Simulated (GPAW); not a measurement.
**ScAs (honeycomb monolayer): G0W0 on several meshes in GPAW**

How does the mesh move the gap of ScAs (honeycomb monolayer)?

Program: GPAW 26.7.0. Level of theory: LDA and many-body steps on it, plane waves. Results are calculated unless marked as measured.

## 1. Starting point

The cell holds 2 atoms: 1 Sc and 1 As. Its edges and angles: a = 4.343 Å, b = 4.343 Å, c = 11.400 Å, α = 90.0°, β = 90.0°, γ = 120.0°. Vacuum lies along c.

As a file:

```
Sc As
1.0
     4.34266    0.00000    0.00000
    -2.17133    3.76086    0.00000
     0.00000    0.00000   11.40000
Sc As
1 1
Direct
  0.33333 0.66667 0.49755
  0.66667 0.33333 0.50244
```

The structure was relaxed with LDA. The runs that relaxed it are not among those shown.

## 2. Empty states on the mesh, 6×6×1 mesh, 312 bands

This step: GPAW 26.7.0; DFT, LDA, plane waves, PAW.

The sums over transitions need many empty states on a uniform mesh; this step solves for them.

run.py reads:

```python
import json
import numpy as np
from gpaw.mpi import world
from gpaw import GPAW

calc = GPAW('gs.gpw').fixed_density(kpts={'size': (6, 6, 1), 'gamma': True},
    parallel={'domain': 1, 'band': 1},
    txt='nscf.txt')
calc.diagonalize_full_hamiltonian(nbands=312)
calc.write('full.gpw', mode='all')
res = {}
kpts = calc.get_ibz_k_points()
res['kpts'] = kpts
res['eigenvalues'] = [calc.get_eigenvalues(kpt=k) for k in range(len(kpts))]
res['n_electrons'] = calc.get_number_of_electrons()

if world.rank == 0:
    with open('result.json', 'w') as f:
        json.dump(res, f, default=lambda x: x.tolist())
```

Launch:

```bash
$ mpirun -n 4 gpaw python run.py
```

Numbers of over 12 decimals in the logs are rounded to 6 here.

Log:

```text
Diagonalizing LCAO Hamiltonian
Converting LCAO to pw mode
convergence criteria:
- Maximum integral of absolute [eigenst]ate change: 4e-08 eV^2 / valence electron
maximum number of iterations: 100

SCF iterations
|iter     |     time |      energy | eigst |  dens |
|iter:   1|  |             | +0.83 |       |
|iter:   2|  |             | -0.58 |       |
|iter:   3|  |             | -1.08 |       |
[...]
|iter:  13|  |             | -6.64 |       |
|iter:  14|  |             | -7.19 |       |
|iter:  15|  |             | -8.59c|       |
SCF steps: 15
  __  _  _
 | _ |_)|_||  |
 |__||  | ||/\| - 26.7.0

Input parameters:
  mode=PW(ecut=450.000000),
  convergence={'density': 1e-06, 'bands': -3},
  gpts=array([24, 24, 56]),
  kpts=MonkhorstPack(size=(6, 6, 1), gamma=True),
  maxiter=100,
  nbands=15,
  occupations=Occupations(name='fermi-dirac', width=0.001, fixmagmom=False),
  parallel={'domain': 1, 'band': 1},
  xc=XC(name='LDA')
Matrix size: 4029x4029
# Writing to full.gpw (mode='all')
  [... matrices ...]

timing:  # [seconds]
  Total: 114.901  # ━━━━━━━━━━━━━━━━━━━━━━━━━━━━━━━━━━━━━━━━━━━━━━━━━━━━━━━━━
```

The job ended after 2 min (4 MPI ranks of Arm Neoverse V2, shared host; peak memory 5.3 GiB).

This step gave:

| Quantity | Value |
| --- | --- |
| gap | 1.689 eV |
| k of the valence top | 0.5, 0.5, 0 |
| k of the conduction bottom | 0, 0, 0 |
| least direct gap | 2.036 eV |
| k points computed | 7 |
| lowest point of the top converged band, above the valence top | 78.6426 eV |

On this mesh the gap is 1.689 eV.

## 3. 6×6×1

Now the one-shot GW correction: screening in the RPA, then the self-energy of the levels asked for.

This step: G0W0 on LDA, plane waves, PAW.

run.py reads:

```python
import json
import numpy as np
from gpaw.mpi import world
from gpaw.response.g0w0 import G0W0

gw = G0W0('full.gpw',
    filename='gw',
    kpts=[0, 4, 6],
    bands=(6, 10),
    ecut=24,
    nbands=49,
    truncation='2D',
    integrate_gamma='sphere',
    q0_correction=True,
    frequencies={'type': 'nonlinear', 'domega0': 0.15, 'omega2': 15.0},
    eta=0.1,
    nblocksmax=True)
gw.calculate()
res = {mode: {k: v for k, v in r.items() if k != 'sigma_eskwn'}
       for mode, r in gw.all_results.items()}

if world.rank == 0:
    with open('result.json', 'w') as f:
        json.dump(res, f, default=lambda x: x.tolist())
```

Launch:

```bash
$ mpirun -n 4 gpaw python run.py
```

Log:

```text
Using integrator: PointIntegrator
NonLinearFrequencyDescriptor(from 0.000 to 71.162 eV, 161 points)
Nonperiodic BCs:  [False False  True]
Using integrator: PointIntegrator
NonLinearFrequencyDescriptor(from 0.000 to 71.162 eV, 161 points)
Nonperiodic BCs:  [False False  True]
Applying analytical 2D correction to W:
    Evaluating Gamma point contribution to W on a 17x17x1 grid
  ___  _ _ _
 |   || | | |
 | | || | | |
 |__ ||_____|
 |___|

BZ k-points: Symmetries present (total): 6

  [... matrices ...]
36 k-points: 6 x 6 x 1 Monkhorst-Pack grid + [1/12,1/12,0.000000]
7 k-points in the irreducible part of the Brillouin zone
       k-points in crystal coordinates                weights
   0:     0.00000000    0.00000000    0.00000000          1/36
   1:     0.16666667    0.00000000    0.00000000          6/36
   2:     0.33333333   -0.16666667    0.00000000          6/36
   3:     0.33333333    0.00000000    0.00000000          6/36
   4:     0.33333333    0.33333333    0.00000000          2/36
   5:     0.50000000    0.33333333    0.00000000         12/36
   6:     0.50000000    0.50000000    0.00000000          3/36

Distributing spins, k-points and bands (1 x 3 x 4) over 1 process
Number of blocks: 4

Quasi particle states:
k-points (IBZ indices): [0, 4, 6]
Band range: (6, 10)
  [... matrices ...]
Computational parameters:
Plane wave cut-off: 24 eV
Number of bands: 49
Coulomb cutoff: 2D
Broadening: 0.1 eV

fxc modes: GW
Kernel: RPA
Using full-frequency real axis integration
Summing all q:

Calculating screened Coulomb potential
2D Coulomb truncation
NonLinearFrequencyDescriptor(from 0.000 to 71.162 eV, 161 points)
Removing empty qpoint cache files...

Calculating chi0 body with:
    Ground state adapter containing:
    Number of spins: 1
    Number of kpoints: 36
    Number of irreducible kpoints: 7
    Number of completely occupied states: 8
    Number of partially occupied states: 8
    Occupied states memory: 3.9375 M / cpu

    Linear response parametrization:
    q_c: [1.3877787807814457e-17, 1.3877787807814457e-17, 0.0]
    Number of frequency points: 161
    Planewave cutoff: 24.0
    Number of bands: 49
    Number of planewaves: 51
    Broadening (eta): 0.1
    comm.size: 4
    kncomm.size: 1
    blockcomm.size: 4

    Memory estimate of potentially large arrays:
        chi0_wGG: 1.597446 M / cpu
Integrating chi0 body.

Symmetries of q_c:
    Direct symmetries (Uq -> q): 6
    Indirect symmetries (TUq -> q): 6
In total 12 allowed symmetries.

  [... matrices ...]
7 groups of equivalent kpoints. 80.555556% reduction.

Integral kind: spectral function
Integrating chi0 head and wings.

Symmetries of q_c:
    Direct symmetries (Uq -> q): 6
    Indirect symmetries (TUq -> q): 6
In total 12 allowed symmetries.

  [... matrices ...]
7 groups of equivalent kpoints. 80.555556% reduction.

Integral kind: spectral function wings

Calculating chi0 body with:
    Ground state adapter containing:
    Number of spins: 1
    Number of kpoints: 36
    Number of irreducible kpoints: 7
    Number of completely occupied states: 8
    Number of partially occupied states: 8
[... the further q-points ...]

Results:
f:      Occupation numbers
eps:     KS-eigenvalues [eV]
vxc:     KS vxc [eV]
exx:     Exact exchange [eV]
sigma:   Self-energies [eV]
dsigma:  Self-energy derivatives
Z:       Renormalization factors
qp:      QP-energies [eV]

k-point 0 (0): (0.000, 0.000, 0.000)                GW
band       f     eps     vxc     exx   sigma  dsigma       Z      qp
                                                                   GW
   6   1.000  -3.652 -15.194 -16.863   2.050  -0.485   0.673  -3.394
   7   1.000  -3.115 -10.196 -12.249   1.405  -0.439   0.695  -3.566
   8   0.000  -1.010 -12.005  -5.775  -3.966  -0.461   0.685   0.540
   9   0.000  -0.274 -18.046 -10.065  -4.482  -0.580   0.633   1.941

k-point 1 (4): (0.333, 0.333, 0.000)                GW
band       f     eps     vxc     exx   sigma  dsigma       Z      qp
                                                                   GW
   6   1.000  -3.427 -12.213 -14.566   1.890  -0.406   0.711  -3.756
   7   1.000  -2.989 -12.838 -13.926   1.095  -0.441   0.694  -2.984
[...]
k-point 2 (6): (0.500, 0.500, 0.000)                GW
band       f     eps     vxc     exx   sigma  dsigma       Z      qp
                                                                   GW
[...]
7   1.000  -2.699 -15.225 -16.717   1.760  -0.398   0.715  -2.506
   8   0.000  -0.536 -16.862  -9.357  -4.240  -0.536   0.651   1.590
   9   0.000  -0.462 -17.432  -9.813  -4.231  -0.565   0.639   1.704
```

Wall time 29 s (4 MPI ranks); peak memory 1.7 GiB.

This step gave:

```
G0W0 gap on the points computed              : 3.046 eV
least direct G0W0 gap on the computed points : 3.934 eV
Z at the valence top                         : 0.7155
Z at the conduction bottom                   : 0.6846
starting gap on the mesh                     : 1.689 eV
k of the valence top                         : 0.5, 0.5, 0
k of the conduction bottom                   : 0, 0, 0
```

The gap on the mesh goes from 1.69 eV to 3.05 eV, a correction of +1.36 eV.

## 4. Empty states on the mesh, 9×9×1 mesh, 59 bands

This step: DFT, LDA, plane waves, PAW.

run.py reads:

```python
import json
import numpy as np
from gpaw.mpi import world
from gpaw import GPAW

calc = GPAW('gs.gpw').fixed_density(kpts={'size': (9, 9, 1), 'gamma': True},
    nbands=68,
    convergence={'bands': 59},
    txt='nscf.txt')
calc.write('full.gpw', mode='all')
res = {}
kpts = calc.get_ibz_k_points()
res['kpts'] = kpts
res['eigenvalues'] = [calc.get_eigenvalues(kpt=k) for k in range(len(kpts))]
res['n_electrons'] = calc.get_number_of_electrons()

if world.rank == 0:
    with open('result.json', 'w') as f:
        json.dump(res, f, default=lambda x: x.tolist())
```

Launch:

```bash
$ mpirun -n 4 gpaw python run.py
```

Log:

```text
Diagonalizing LCAO Hamiltonian
Converting LCAO to pw mode
convergence criteria:
- Maximum integral of absolute [eigenst]ate change: 4e-08 eV^2 / valence electron
maximum number of iterations: 100

SCF iterations
|iter     |     time |      energy | eigst |  dens |
|iter:   1|  |             | +4.00 |       |
|iter:   2|  |             | +2.93 |       |
|iter:   3|  |             | +1.92 |       |
[...]
|iter:  15|  |             | -7.01 |       |
|iter:  16|  |             | -7.27 |       |
|iter:  17|  |             | -7.71c|       |
SCF steps: 17
  __  _  _
 | _ |_)|_||  |
 |__||  | ||/\| - 26.7.0

Input parameters:
  mode=PW(ecut=450.000000),
  convergence={'bands': 59},
  gpts=array([24, 24, 56]),
  kpts=MonkhorstPack(size=(9, 9, 1), gamma=True),
  maxiter=100,
  nbands=68,
  occupations=Occupations(name='fermi-dirac', width=0.001, fixmagmom=False),
  parallel={},
  xc=XC(name='LDA')
# Writing to full.gpw (mode='all')
  [... matrices ...]

timing:  # [seconds]
  Total: 0.037  # ━━━━━━━━━━━━━━━━━━━━━━━━━━━━━━━━━━━━━━━━━━━━━━━━━━━━━━━━━━━
```

Wall time 22 s (4 MPI ranks); peak memory 0.88 GiB.

This step gave:

* gap: 1.730 eV
* k of the valence top: 0.4444, 0, 0
* k of the conduction bottom: 0, 0, 0
* least direct gap: 2.036 eV
* k points computed: 12
* lowest point of the top converged band, above the valence top: 23.53 eV

On this mesh the gap is 1.730 eV.

## 5. 9×9×1

This step: G0W0 on LDA, plane waves, PAW.

run.py reads:

```python
import json
import numpy as np
from gpaw.mpi import world
from gpaw.response.g0w0 import G0W0

gw = G0W0('full.gpw',
    filename='gw',
    kpts=[0, 6, 9],
    bands=(6, 10),
    ecut=24,
    nbands=49,
    truncation='2D',
    integrate_gamma='sphere',
    q0_correction=True,
    frequencies={'type': 'nonlinear', 'domega0': 0.15, 'omega2': 15.0},
    eta=0.1,
    nblocksmax=True)
gw.calculate()
res = {mode: {k: v for k, v in r.items() if k != 'sigma_eskwn'}
       for mode, r in gw.all_results.items()}

if world.rank == 0:
    with open('result.json', 'w') as f:
        json.dump(res, f, default=lambda x: x.tolist())
```

Launch:

```bash
$ mpirun -n 4 gpaw python run.py
```

Log:

```text
Using integrator: PointIntegrator
NonLinearFrequencyDescriptor(from 0.000 to 71.162 eV, 161 points)
Nonperiodic BCs:  [False False  True]
Using integrator: PointIntegrator
NonLinearFrequencyDescriptor(from 0.000 to 71.162 eV, 161 points)
Nonperiodic BCs:  [False False  True]
Applying analytical 2D correction to W:
    Evaluating Gamma point contribution to W on a 11x11x1 grid
  ___  _ _ _
 |   || | | |
 | | || | | |
 |__ ||_____|
 |___|

BZ k-points: Symmetries present (total): 6

  [... matrices ...]
81 k-points: 9 x 9 x 1 Monkhorst-Pack grid
12 k-points in the irreducible part of the Brillouin zone
       k-points in crystal coordinates                weights
   0:     0.00000000    0.00000000    0.00000000          1/81
   1:     0.11111111    0.00000000    0.00000000          6/81
   2:     0.22222222   -0.11111111    0.00000000          6/81
[...]
9:     0.44444444    0.00000000    0.00000000          6/81
          ...
  11:     0.44444444    0.44444444    0.00000000          6/81

Distributing spins, k-points and bands (1 x 3 x 4) over 1 process
Number of blocks: 4

Quasi particle states:
k-points (IBZ indices): [0, 6, 9]
Band range: (6, 10)
  [... matrices ...]
Computational parameters:
Plane wave cut-off: 24 eV
Number of bands: 49
Coulomb cutoff: 2D
Broadening: 0.1 eV

fxc modes: GW
Kernel: RPA
Using full-frequency real axis integration
Summing all q:

Calculating screened Coulomb potential
2D Coulomb truncation
NonLinearFrequencyDescriptor(from 0.000 to 71.162 eV, 161 points)
Removing empty qpoint cache files...

Calculating chi0 body with:
    Ground state adapter containing:
    Number of spins: 1
    Number of kpoints: 81
    Number of irreducible kpoints: 12
    Number of completely occupied states: 8
[...]
blockcomm.size: 4

    Memory estimate of potentially large arrays:
        chi0_wGG: 1.597446 M / cpu
Integrating chi0 body.

Symmetries of q_c:
    Direct symmetries (Uq -> q): 6
    Indirect symmetries (TUq -> q): 6
In total 12 allowed symmetries.

  [... matrices ...]
12 groups of equivalent kpoints. 85.185185% reduction.

Integral kind: spectral function
Integrating chi0 head and wings.

Symmetries of q_c:
    Direct symmetries (Uq -> q): 6
    Indirect symmetries (TUq -> q): 6
In total 12 allowed symmetries.

  [... matrices ...]
12 groups of equivalent kpoints. 85.185185% reduction.

Integral kind: spectral function wings

Calculating chi0 body with:
    Ground state adapter containing:
    Number of spins: 1
    Number of kpoints: 81
    Number of irreducible kpoints: 12
    Number of completely occupied states: 8
    Number of partially occupied states: 8
    Occupied states memory: 3.9375 M / cpu

[... the further q-points ...]

Results:
f:      Occupation numbers
eps:     KS-eigenvalues [eV]
vxc:     KS vxc [eV]
exx:     Exact exchange [eV]
sigma:   Self-energies [eV]
dsigma:  Self-energy derivatives
Z:       Renormalization factors
qp:      QP-energies [eV]

k-point 0 (0): (0.000, 0.000, 0.000)                GW
band       f     eps     vxc     exx   sigma  dsigma       Z      qp
                                                                   GW
   6   1.000  -3.652 -15.194 -16.862   2.085  -0.478   0.677  -3.370
   7   1.000  -3.115 -10.196 -12.249   1.438  -0.420   0.704  -3.549
   8   0.000  -1.010 -12.005  -5.775  -3.998  -0.453   0.688   0.526
[...]
k-point 1 (6): (0.333, 0.333, 0.000)                GW
band       f     eps     vxc     exx   sigma  dsigma       Z      qp
                                                                   GW
[...]
k-point 2 (9): (0.444, 0.000, 0.000)                GW
band       f     eps     vxc     exx   sigma  dsigma       Z      qp
                                                                   GW
[...]
8   0.000  -0.536 -16.193  -8.485  -4.615  -0.557   0.642   1.450
   9   0.000  -0.457 -17.449  -9.820  -4.294  -0.570   0.637   1.667
```

Wall time 51 s (4 MPI ranks); peak memory 1.9 GiB.

This step gave:

```yaml
g0w0_gap_on_the_points_computed: 3.045 eV
least_direct_g0w0_gap_on_the_computed_points: 3.896 eV
z_at_the_valence_top: 0.7130
z_at_the_conduction_bottom: 0.6884
starting_gap_on_the_mesh: 1.730 eV
k_of_the_valence_top: 0.4444, 0, 0
k_of_the_conduction_bottom: 0, 0, 0
```

Against G0W0 in GPAW (6×6×1 mesh, 49 bands, screening to 24 eV, full frequency, Hilbert transform), the gap moves by −0.002 eV.

## 6. The runs together

Times are wall times on 4 MPI ranks of Arm Neoverse V2, shared host, good to a factor of about two.

| run | mesh | bands | screening cutoff (eV) | DFT gap (eV) | gap on the mesh (eV) | direct (eV) | time |
| --- | --- | --- | --- | --- | --- | --- | --- |
| 6×6×1 | 6×6×1 | 49 | 24 | 1.689 | 3.046 | 3.934 | 29 s |
| 9×9×1 | 9×9×1 | 49 | 24 | 1.730 | 3.045 | 3.896 | 51 s |

## 7. What came out

```
6×6×1        : 3.046 eV
9×9×1        : 3.045 eV
known limits : not at the basis limit; no spin-orbit coupling
```

**Reading.** 9×9×1: −0.002 eV against 6×6×1, +0.041 eV of it in the start. Bands and cutoff are finite, so the gap is not at the basis limit. The miss can reach some tenths of an eV and take either sign; the mesh is an error of its own. These stock PAW sets were not made for GW; the filled d or f shell of As lies in the frozen core, which bears on start and correction. In the G0W0 runs levels were corrected at 3 k points alone, so a gap called «on the mesh» is the least over those, and an edge elsewhere would be missed. Mesh or cutoff lie under what a gap needs, so these runs test behaviour and cost; their gaps are not to be quoted. The many-body steps are scalar-relativistic: spin-orbit coupling is not in them.

[Paths, hosts, dates, memory and timing lines, banners, echoed tables and standing remarks are left out of the program output.]

[Logs are printed without paths, hosts, clocks, repeated set-up lines and the standing remarks that a program may print on its own settings, such as how far it seeks lower states.]

[Runs of the session that timed out or met a known fault of the program may be left out.]

[Hosts, paths, dates, database ids (printed as entryN), source tags and the programs' standing remarks are cut or masked in the printed files.]
